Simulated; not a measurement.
**The complex V_N-Be_Ga in GaN (F-43m) at charge 0**

One charge state (0) of a complex in GaN (F-43m), run in a cell of 54 host atoms with 1 site emptied and Be put on another atom's site.

Program: an electronic-structure code. Level of theory: plane-wave PAW DFT, r2SCAN; relaxation of all atoms of a supercell; PAW set soft_1. Results are calculated unless marked as measured.

## Step 1: The structure

The cell holds 53 atoms: 26 Ga, 26 N and 1 Be. Its edges and angles: a = 9.542 Å, b = 9.542 Å, c = 9.542 Å, α = 60.0°, β = 60.0°, γ = 60.0°. It derives from GaN (space group F-43m). Nearest the centre at fractional (0.375, 0.542, 0.375): Be32 at 0.97 Å, N33 at 2.45 Å, N16 at 2.45 Å, N31 at 2.45 Å, Ga44 at 2.45 Å, Ga28 at 2.45 Å, Ga27 at 2.45 Å, Ga34 at 3.33 Å.

Coordinates:

```xyz
53
Lattice="0.0000 6.7473 6.7473 6.7473 0.0000 6.7473 6.7473 6.7473 0.0000" Properties=species:S:1:pos:R:3 pbc="T T T"
Ga    0.0000    0.0000    0.0000
N     1.1245    1.1245    1.1245
Ga    2.2491    2.2491    0.0000
N     3.3736    3.3736    1.1245
Ga    4.4982    4.4982    0.0000
N     5.6227    5.6227    1.1245
Ga    2.2491    0.0000    2.2491
N     3.3736    1.1245    3.3736
Ga    4.4982    2.2491    2.2491
N     5.6227    3.3736    3.3736
Ga    6.7473    4.4982    2.2491
N     7.8718    5.6227    3.3736
Ga    4.4982    0.0000    4.4982
N     5.6227    1.1245    5.6227
Ga    6.7473    2.2491    4.4982
N     7.8718    3.3736    5.6227
Ga    8.9964    4.4982    4.4982
N    10.1209    5.6227    5.6227
Ga    0.0000    2.2491    2.2491
N     1.1245    3.3736    3.3736
Ga    2.2491    4.4982    2.2491
N     3.3736    5.6227    3.3736
Ga    4.4982    6.7473    2.2491
N     5.6227    7.8718    3.3736
Ga    2.2491    2.2491    4.4982
N     3.3736    3.3736    5.6227
Ga    4.4982    4.4982    4.4982
Ga    6.7473    6.7473    4.4982
N     7.8718    7.8718    5.6227
Ga    4.4982    2.2491    6.7473
N     5.6227    3.3736    7.8718
Be    6.7473    4.4982    6.7473
N     7.8718    5.6227    7.8718
Ga    8.9964    6.7473    6.7473
N    10.1209    7.8718    7.8718
Ga    0.0000    4.4982    4.4982
N     1.1245    5.6227    5.6227
Ga    2.2491    6.7473    4.4982
N     3.3736    7.8718    5.6227
Ga    4.4982    8.9964    4.4982
N     5.6227   10.1209    5.6227
Ga    2.2491    4.4982    6.7473
N     3.3736    5.6227    7.8718
Ga    4.4982    6.7473    6.7473
N     5.6227    7.8718    7.8718
Ga    6.7473    8.9964    6.7473
N     7.8718   10.1209    7.8718
Ga    4.4982    4.4982    8.9964
N     5.6227    5.6227   10.1209
Ga    6.7473    6.7473    8.9964
N     7.8718    7.8718   10.1209
Ga    8.9964    8.9964    8.9964
N    10.1209   10.1209   10.1209
```

The host's dielectric constants go in as inputs: 6.00 for the electrons alone, 10.56 with the ions, computed on the host (DFPT, PBEsol, on the r2SCAN cell), and a cell off the functional's own equilibrium shifts the ionic part.

The cell's shortest repeat is 9.5 Å.

The total moment is held at 2 μB.

## Step 2: Relaxation, r2SCAN

Each atom starts 0.05 Å or so off its site in a random direction: a symmetric start keeps its symmetry, and would miss off-centre moves and Jahn–Teller distortions. Forces are taken on a 2×2×2 shifted mesh. The moment is locked at 2 μB to get this spin state; other moments, where tried, are runs of their own.

Input file q0_M2.relax/input.yaml:

```yaml
crystal:
  lattice:
    - [0.0, 2.24909694, 2.24909694]
    - [2.24909694, 0.0, 2.24909694]
    - [2.24909694, 2.24909694, 0.0]
  atoms:
    - { symbol: Ga, position: [0.0, 0.0, 0.0] }
    - { symbol: "N", position: [0.25, 0.25, 0.25] }
  supercell: [3, 3, 3]
  defects: [{ vacancy: 27 }, { substitution: { at: 32, symbol: Be } }]
basis:
  ecutwfc: 500
  xc_grid: 2
hamiltonian:
  xc: r2scan
  pseudopotentials: { kind: paw, paw: { folder: soft_1 } }
kpoints:
  mp_grid: { grid: [2, 2, 2], shift: [0.5, 0.5, 0.5] }
magnetization:
  spin_polarized: true
  initial_magnetization: 2
  spin_locking: { lock_magnetization: hard }
scf:
  occupations: { method: fixed }
  max_iter: 100
output:
  forces: true
  charged_corrections:
    epsilon: 6.0
    static_epsilon: 10.56
    defect_position: [0.375, 0.541667, 0.375]
relax:
  f_tol: 0.02
  max_steps: 60
  random_displacement: { amplitude: 0.05, seed: 8909 }
checkpoint:
  write: "../q0_M2.relax.run"
  compress: false
  write_wavefunctions: false
  write_every: 100000
```

Run with:

```bash
$ dft run input.yaml --threads 8 --pin off --max-ram 18841MiB --backend cpu --events-out ev --progress --plain --runs-dir out
```

Numbers of over 12 decimals in the logs are rounded to 6 here.

What it wrote:

```text
[... repeated set-up lines and file paths are left out, and long positions are rounded to six places ...]
Warning: This run holds its total moment fixed (magnetization.spin_locking.lock_magnetization: hard) and mixes its density by anderson or broyden (scf.mixing.algorithm, typed or taken by auto). [...]
Engine: dft, aarch64-unknown-linux-gnu
Pseudopotentials: kind: paw
Pseudopotential: Ga, paw, valence charge 13, recommended cutoff 500 eV (meta_gga), soft_1/Ga.paw
Pseudopotential: N, paw, valence charge 5, recommended cutoff 500 eV (meta_gga), soft_1/N.paw
Pseudopotential: Be, paw, valence charge 2, recommended cutoff 500 eV (meta_gga), soft_1/Be.paw
Functional definition: r2SCAN
  parameter k0 = 0.174
  parameter k1 = 0.065
  parameter a1 = 4.9479
  exchange = r2scan_x(k0 = k0, k1 = k1, a1 = a1)
  correlation = r2scan_c
Crystal: 53 atoms, lattice volume = 614.353 Å³
Basis set: ecut = 500 eV, 15593 PW (Γ), exchange–correlation on 144×144×144 points (8 copies of the dense FFT grid, shifted against one another)
Bands: 289, of which v1, the nominal top of the filled ones, is band 235 counted from 1 (234 counted from 0)
Symmetry: 1 space group operations
k-points: 4 of 8 (time reversal used)
Non-local potential: Ga, projectors of the file, l = 0: 2, l = 1: 2, l = 2: 3, l = 3: 1
Non-local potential: N, projectors of the file, l = 0: 2, l = 1: 2, l = 2: 1
Non-local potential: Be, projectors of the file, l = 0: 2, l = 1: 2, l = 2: 1
PAW form: soft (Blöchl's): semilocal exchange-correlation on the pseudo side does not see the compensation charge
PAW frozen core: Ga, regenerated for the run's functional (the file was generated under x = pbe(κ = 0.804, μ = 0.219515), c = pbe(β = 0.066725))
PAW frozen core: N, regenerated for the run's functional (the file was generated under x = pbe(κ = 0.804, μ = 0.219515), c = pbe(β = 0.066725))
PAW frozen core: Be, regenerated for the run's functional (the file was generated under x = pbe(κ = 0.804, μ = 0.219515), c = pbe(β = 0.066725))
PAW one-centre angular grid: Ga, 590 points (default); XC on 160 Gauss nodes
PAW one-centre angular grid: N, 302 points (default); XC on 160 Gauss nodes
PAW one-centre angular grid: Be, 302 points (default); XC on 224 Gauss nodes
Initial density: superposition of atomic densities (chi_scale 0.1, normalization cell, long waves kept (reshape's long-wave potential 0.19 eV rms))
Starting moments: Σ|m| = 2 μB on 53 of 53 sites
Initial wavefunctions: pseudopotential atomic-orbital guess
Functional: x = r2scan, c = r2scan; τ floored in thin density (d = 2e-4 eV/Å³)
SCF iter   1: F=—  HF=-108685.084558 eV  |F-HF|=—  |Δ(HF+E_count)|=         —  Δρ=5.88e-2 (↑5.40e-2 ↓5.88e-2)  dr2=6.36e1  dr2_τ=1.82e0  dr2_m=1.66e-1  M=2.000 μB ∫|m|=2.019 μB  β_m=1.20  ethr=3.10e-3  ⟨swp⟩=4.8  Hψ=6131  notcnv=0  defer=406
preconditioner: auto → Resta (q_TF=auto, 2.609 Å⁻¹)  ε∞=4.3  [insulator: Δε(μ)=0.120 eV  Ē_g=17.771 eV  n_scr=168 (ndim 8)  ℏωp=32.5 eV  f_vac=0.000  ε∞_Penn≈4.3]
spin=Collinear: Resta preconditioning applied to the charge; magnetization (m = ρ↑ − ρ↓) channel mixes plain (no charge-response kernel on spin).
SCF iter   2: F=—  HF=-108675.075269 eV  |F-HF|=—  |Δ(HF+E_count)|=    1.00e1  Δρ=3.61e-2 (↑3.61e-2 ↓3.51e-2)  dr2=2.21e1  dr2_τ=9.37e-2  dr2_m=5.22e-3  M=2.000 μB ∫|m|=2.157 μB  β_m=1.20  ethr=3.10e-3  ⟨swp⟩=2.0  Hψ=4368  notcnv=0  defer=400  κ⁻¹=1.0e0(r=1)
SCF iter   3: F=—  HF=-108673.378743 eV  |F-HF|=—  |Δ(HF+E_count)|=    1.70e0  Δρ=1.73e-2 (↑1.62e-2 ↓1.73e-2)  dr2=3.74e0  dr2_τ=2.14e-2  dr2_m=6.36e-3  M=2.000 μB ∫|m|=2.152 μB  β_m=1.20  ethr=3.10e-3  ⟨swp⟩=2.1  Hψ=3542  notcnv=0  defer=409  κ⁻¹=7.7e-2(r=2)
SCF iter   4: F=—  HF=-108673.374080 eV  |F-HF|=—  |Δ(HF+E_count)|=   4.66e-3  Δρ=9.34e-3 (↑9.34e-3 ↓9.17e-3)  dr2=1.28e0  dr2_τ=1.09e-2  dr2_m=4.16e-3  M=2.000 μB ∫|m|=2.093 μB  β_m=1.20  ethr=7.96e-4  ⟨swp⟩=2.0  Hψ=2314  notcnv=0  defer=416  κ⁻¹=1.1e-2(r=3)
SCF iter   5: F=—  HF=-108673.303598 eV  |F-HF|=—  |Δ(HF+E_count)|=   7.05e-2  Δρ=2.42e-3 (↑2.42e-3 ↓1.91e-3)  dr2=8.97e-2  dr2_τ=7.67e-4  dr2_m=5.64e-3  M=2.000 μB ∫|m|=2.097 μB  β_m=1.20  ethr=2.72e-4  ⟨swp⟩=2.9  Hψ=2579  notcnv=0  defer=416  κ⁻¹=2.7e-3(r=4)
SCF iter   6: F=—  HF=-108673.337440 eV  |F-HF|=—  |Δ(HF+E_count)|=   3.38e-2  Δρ=1.84e-3 (↑1.74e-3 ↓1.84e-3)  dr2=3.78e-2  dr2_τ=2.16e-4  dr2_m=3.16e-4  M=2.000 μB ∫|m|=2.101 μB  β_m=1.20  ethr=1.91e-5  ⟨swp⟩=2.5  Hψ=2871  notcnv=0  defer=416  κ⁻¹=6.0e-4(r=5)
SCF iter   7: F=—  HF=-108673.358250 eV  |F-HF|=—  |Δ(HF+E_count)|=   2.08e-2  Δρ=1.16e-3 (↑1.16e-3 ↓1.08e-3)  dr2=1.65e-2  dr2_τ=7.63e-5  dr2_m=1.99e-4  M=2.000 μB ∫|m|=2.094 μB  β_m=1.20  ethr=8.05e-6  ⟨swp⟩=2.9  Hψ=2659  notcnv=0  defer=416  κ⁻¹=1.1e-4(r=6)
SCF iter   8: F=—  HF=-108673.365989 eV  |F-HF|=—  |Δ(HF+E_count)|=   7.74e-3  Δρ=5.27e-4 (↑5.27e-4 ↓4.78e-4)  dr2=4.68e-3  dr2_τ=1.93e-5  dr2_m=1.08e-4  M=2.000 μB ∫|m|=2.086 μB  β_m=1.20  ethr=3.51e-6  ⟨swp⟩=3.0  Hψ=3626  notcnv=0  defer=416  κ⁻¹=2.8e-5(r=7)
SCF iter   9: F=—  HF=-108673.366546 eV  |F-HF|=—  |Δ(HF+E_count)|=   5.57e-4  Δρ=3.36e-4 (↑2.31e-4 ↓3.36e-4)  dr2=2.34e-3  dr2_τ=6.46e-6  dr2_m=5.15e-5  M=2.000 μB ∫|m|=2.091 μB  β_m=1.20  ethr=9.96e-7  ⟨swp⟩=2.0  Hψ=2717  notcnv=0  defer=416  κ⁻¹=1.9e-5(r=8)
[...]
relax step   4: F+E_penalty+E_count = -108675.92876815 eV  Δ(F+E_penalty+E_count) = -8.917e-2 eV  max|allowed force component| = 1.197e-1 eV/Å  Δτ_max = 0.1069 Å  (9 SCF iters, dr2 threshold 2.32e-5 eV, accepted)
relax step   5: F+E_penalty+E_count = -108675.93919995 eV  Δ(F+E_penalty+E_count) = -1.043e-2 eV  max|allowed force component| = 7.021e-2 eV/Å  Δτ_max = 0.0130 Å  (9 SCF iters, dr2 threshold 1.04e-6 eV, accepted)
relax step   6: F+E_penalty+E_count = -108675.91649800 eV  Δ(F+E_penalty+E_count) = +2.270e-2 eV  max|allowed force component| = 2.647e-1 eV/Å  Δτ_max = 0.0819 Å  (12 SCF iters, rejected (line search))
relax step   7: F+E_penalty+E_count = -108675.94365603 eV  Δ(F+E_penalty+E_count) = -4.456e-3 eV  max|allowed force component| = 2.834e-2 eV/Å  Δτ_max = 0.0235 Å  (12 SCF iters, accepted)
[...]
relax step   8: F+E_penalty+E_count = -108675.94392539 eV  Δ(F+E_penalty+E_count) = -2.694e-4 eV  max|allowed force component| = 1.132e-2 eV/Å  Δτ_max = 0.0090 Å  (9 SCF iters, accepted)
NSCF: frozen V_eff on 4 k-points
the band table was solved once a step of the walk had ended and its energy, with any forces and stress, was formed, with the checks that follow a solve (9047 applications of the Hamiltonian). They found nothing against the state; [...]
iter 1 solved again at ethr=5.93e-12 eV; its pass at ethr=3.10e-3 eV (dr2=2.79e-8 eV) is discarded
SCF iter   1: F=—  HF=-108675.943925 eV  |F-HF|=—  |Δ(HF+E_count)|=         —  Δρ=1.16e-6 (↑1.16e-6 ↓1.10e-6)  dr2=2.79e-8  dr2_τ=1.32e-10  dr2_m=2.50e-10  M=2.000 μB ∫|m|=2.096 μB  β_m=1.20  ethr=5.93e-12  ⟨swp⟩=1.0  Hψ=6432  notcnv=0
SCF iter   2: F=-108675.943925 eV  HF=-108675.943925 eV  |F-HF|=2.55e-8  |Δ(HF+E_count)|=   2.62e-8  Δρ=8.85e-7 (↑8.85e-7 ↓8.51e-7)  dr2=1.85e-8  dr2_τ=6.31e-11  dr2_m=1.90e-11  M=2.000 μB ∫|m|=2.096 μB  ethr=5.93e-12  ⟨swp⟩=2.5  Hψ=4234  notcnv=0
SCF 9 converged in 2 iterations: F = -108675.943925 eV  dr2 = 1.85e-8
NSCF: frozen V_eff on 4 k-points
the band table was solved once a step of the walk had ended and its energy, with any forces and stress, was formed, with the checks that follow a solve (6962 applications of the Hamiltonian). They found nothing against the state; [...]
SCF converged after 2 iterations
Stability not checked: this state was not tested for a lower state beside it, because the mixer in use, unlike msr1, does not test its closes by its own steps (another_mixer; see scf.mixing.algorithm and scf.lower_state_search)
Magnetization: 2.0000 μB (236.0000 up, 234.0000 down)
Absolute magnetization: 2.0879 μB (∫|ρ↑−ρ↓|, with the PAW one-centre terms)
Spin contamination: 0.0065 ħ² per cell (⟨S²⟩ above its minimum at these occupations)
Per-site moments (μB) at R_I (Å): [(0.000592292, 0.801659), (0.00471744, 0.802216), (0.00489281, 0.804380), [... 50 left out ...]
Free energy (F): -108675.943925 eV
Harris-Foulkes:  -108675.943925 eV  (|F-HF|=2.55e-8)
Internal energy: -108675.943925 eV  (E = F + TS)
E sigma→0 (E₀):  -108675.943925 eV
Fermi energy:    10.966111 (↑ 11.970765, ↓ 8.927546) eV
--- Per-component energies (eV) ---
  E_band       = -560.160483
  E_kinetic    = 6265.294134
  E_local      = -38477.722020  (includes V_loc(G=0)·N_el)
  E_nonlocal   = -1381.631710
  E_hartree    = 24115.028034
  E_xc         = -3029.060240
  E_vxc        = -3660.209859  (∫ρ·V_xc dr)
  E_paw        = -55725.614528  (= ΣΔE_a)
  E_vpaw       = -11736.111416  (= ΣTr[D̂ρ^β])
  E_aug_tail   = 0.000492  (compensation charges beyond the density's cutoff)
  E_vtau       = 200.164018  (kinetic-family band-sum trace: ∫τ·v_τ [+ j·A + Jᵃ·Aᵃ] dr)
  E_ewald      = -40424.477677
  E_core_change = -17.760411  (= ΣΔE_core)
  E_smearing   = -0.000000  (= −TS)
  E_closure    = -0.000000  (closes the sum)
  Σ components = -108675.943925   (vs F -108675.943925, Δ=0.00e0)
--- Forces (eV/Å), atoms counted from 1 ---
  atom   1  Ga     0.00235635     0.00107351    -0.00123728
  atom   2  N      0.00009085     0.00305222    -0.00129879
  [... 13 atoms left out ...]
  atom  16  N      0.00116361     0.00008850    -0.00223611
  [... 10 atoms left out ...]
  atom  27  Ga    -0.00639682     0.00382600     0.01137118
  atom  28  Ga    -0.00590384     0.00397147     0.00545366
  [... 2 atoms left out ...]
  atom  31  N      0.00197377     0.00032367     0.00152475
  atom  32  Be    -0.00327583     0.00585196    -0.00100370
  atom  33  N     -0.00064597    -0.00285293    -0.00163452
  atom  34  Ga    -0.00400432     0.00085392     0.00037258
  [... 9 atoms left out ...]
  atom  44  Ga    -0.00180649    -0.00864637    -0.00659395
  [... 3 atoms left out ...]
  atom  48  Ga     0.00109204    -0.00328604    -0.00140026
  [... 1 atom left out ...]
  atom  50  Ga     0.00302602    -0.00371830     0.00128583
  [... 3 atoms left out ...]
  max |Σ_I F_I| component: 3.08e-3 eV/Å
--- Band table (eV; the first three rows and the last of 8) ---
  k-point 0 ↑: bands = ["-7.6025", "-7.1661", "-7.0226", "-6.9887", [... 281 left out ...] "18.5598", "18.6637", "19.0075", "19.1197"]
  k-point 1 ↑: bands = ["-7.4332", "-7.2755", "-7.1454", "-7.0505", [... 281 left out ...] "18.3911", "18.6323", "18.7321", "18.8299"]
  [... further k-points left out ...]
--- Relaxed structure (8 steps of the walk, 7 accepted, 0 SCFs on fresh bases) ---
  F+E_penalty+E_count = -108675.94392539 eV   max|allowed force component| = 1.132e-2 eV/Å
  atoms:
    - { symbol: Ga, position: [-0.001165, 0.001135, -0.000347] }
    - { symbol: N, position: [0.082917, 0.085693, 0.081438] }
    [... 13 atoms left out ...]
    - { symbol: N, position: [0.100252, 0.746507, 0.409299] }
    [... 10 atoms left out ...]
    - { symbol: Ga, position: [0.322729, 0.327471, 0.340805] }
    - { symbol: Ga, position: [0.326618, 0.326461, 0.673687] }
    [... 2 atoms left out ...]
    - { symbol: N, position: [0.409346, 0.747714, 0.099380] }
    - { symbol: Be, position: [0.315039, 0.721437, 0.314376] }
    - { symbol: N, position: [0.409395, 0.747321, 0.409124] }
    - { symbol: Ga, position: [0.331081, 0.668326, 0.660201] }
    [... 9 atoms left out ...]
    - { symbol: Ga, position: [0.673249, 0.331603, 0.333339] }
    [... 3 atoms left out ...]
    - { symbol: Ga, position: [0.660731, 0.668309, 0.004821] }
    [... 1 atom left out ...]
    - { symbol: Ga, position: [0.660825, 0.668886, 0.332435] }
    [... 3 atoms left out ...]
```

Wall time 17 min (8 threads of Arm Neoverse N1, shared host); peak memory 8.4 GiB.

Relaxation path:

| step | energy less that of the first step (eV) | largest force component (eV/Å) |
| --- | --- | --- |
| 1 | 0.0000 | 1.7909 |
| 2 | -1.6044 | 1.3002 |
| 3 | -2.4725 | 0.4452 |
| 4 | -2.5616 | 0.1197 |
| 5 | -2.5721 | 0.0702 |
| 6 | -2.5494 | 0.2647 |
| 7 | -2.5765 | 0.0283 |
| 8 | -2.5768 | 0.0113 |

Relaxation step 6 was tried and not accepted.

The atoms that moved most (Å, from the sites as typed, ahead of the random displacement, the mean shift of all atoms taken out):

| atom | dx | dy | dz | length |
| --- | --- | --- | --- | --- |
| Be32 | 0.236 | -0.241 | 0.250 | 0.420 |
| N16 | -0.079 | 0.075 | 0.094 | 0.144 |
| N33 | -0.074 | -0.089 | -0.063 | 0.133 |
| N31 | 0.087 | 0.069 | -0.061 | 0.127 |
| Ga27 | 0.005 | -0.011 | -0.107 | 0.108 |
| Ga28 | -0.005 | 0.013 | -0.088 | 0.089 |
| Ga44 | -0.017 | 0.055 | 0.036 | 0.068 |
| Ga34 | -0.038 | -0.048 | 0.000 | 0.061 |

The largest force component ends at 0.0113 eV/Å, within the tolerance of 0.02 eV/Å. The energy fell by 2.58 eV, counted from the randomly displaced start.

The atoms nearest to the centre after the run:

| atom | distance (Å) |
| --- | --- |
| Be32 | 1.401 |
| N33 | 2.335 |
| N16 | 2.336 |
| N31 | 2.346 |
| Ga44 | 2.497 |
| Ga28 | 2.516 |
| Ga27 | 2.526 |
| Ga34 | 3.269 |
| N29 | 3.274 |
| Ga30 | 3.276 |
| N26 | 3.281 |
| Ga48 | 3.281 |
| Ga50 | 3.284 |
| Ga17 | 3.292 |
| Ga15 | 3.302 |
| N43 | 3.323 |

## Step 3: Summary of results

* charge: 0
* total moment: 2.00 μB, locked in the input
* energy over the lowest state of this charge, uncorrected: 2.36 eV
* energy gained in the first finished relaxation of this state as set up: 2.58 eV, from the randomly displaced start
* largest displacement from the ideal sites: 0.42 Å
* atoms nearest to the centre: Be 1.40, N 2.34, N 2.34, N 2.35, Ga 2.50, Ga 2.52, Ga 2.53 Å

**Reading.** At charge 0 the cell relaxes by 2.58 eV from its start (a figure that depends in part on that start) in its first finished relaxation; after the last one (r2SCAN) atoms stand up to 0.42 Å from the ideal sites. Another run of this charge, with another spin or start, lies 2.36 eV lower under r2SCAN at a 2×2×2 shifted mesh, so this is not the ground state. The energy fell by 2.577 eV from the randomly displaced start; against the sites as typed, Be32 ends farthest off, by 0.42 Å, once the mean shift is taken out. The character of the states at the filling edge was not obtained, because no run with that analysis finished for this charge. What this leaves open: r2SCAN makes the gap too small and tends to spread out bound carriers.

[Logs are printed without paths, hosts, clocks, repeated set-up lines and the standing remarks that a program may print on its own settings, such as how far it seeks lower states.]

[Hosts, paths, dates, database ids (printed as entryN), source tags and the programs' standing remarks are cut or masked in the printed files.]

[A defect's name tells the site on which it was built; relaxed atoms can leave that site.]

[For some hosts the program warned that the k-mesh of the response run may be too coarse for force constants and the static dielectric constant; such warnings are not shown here.]
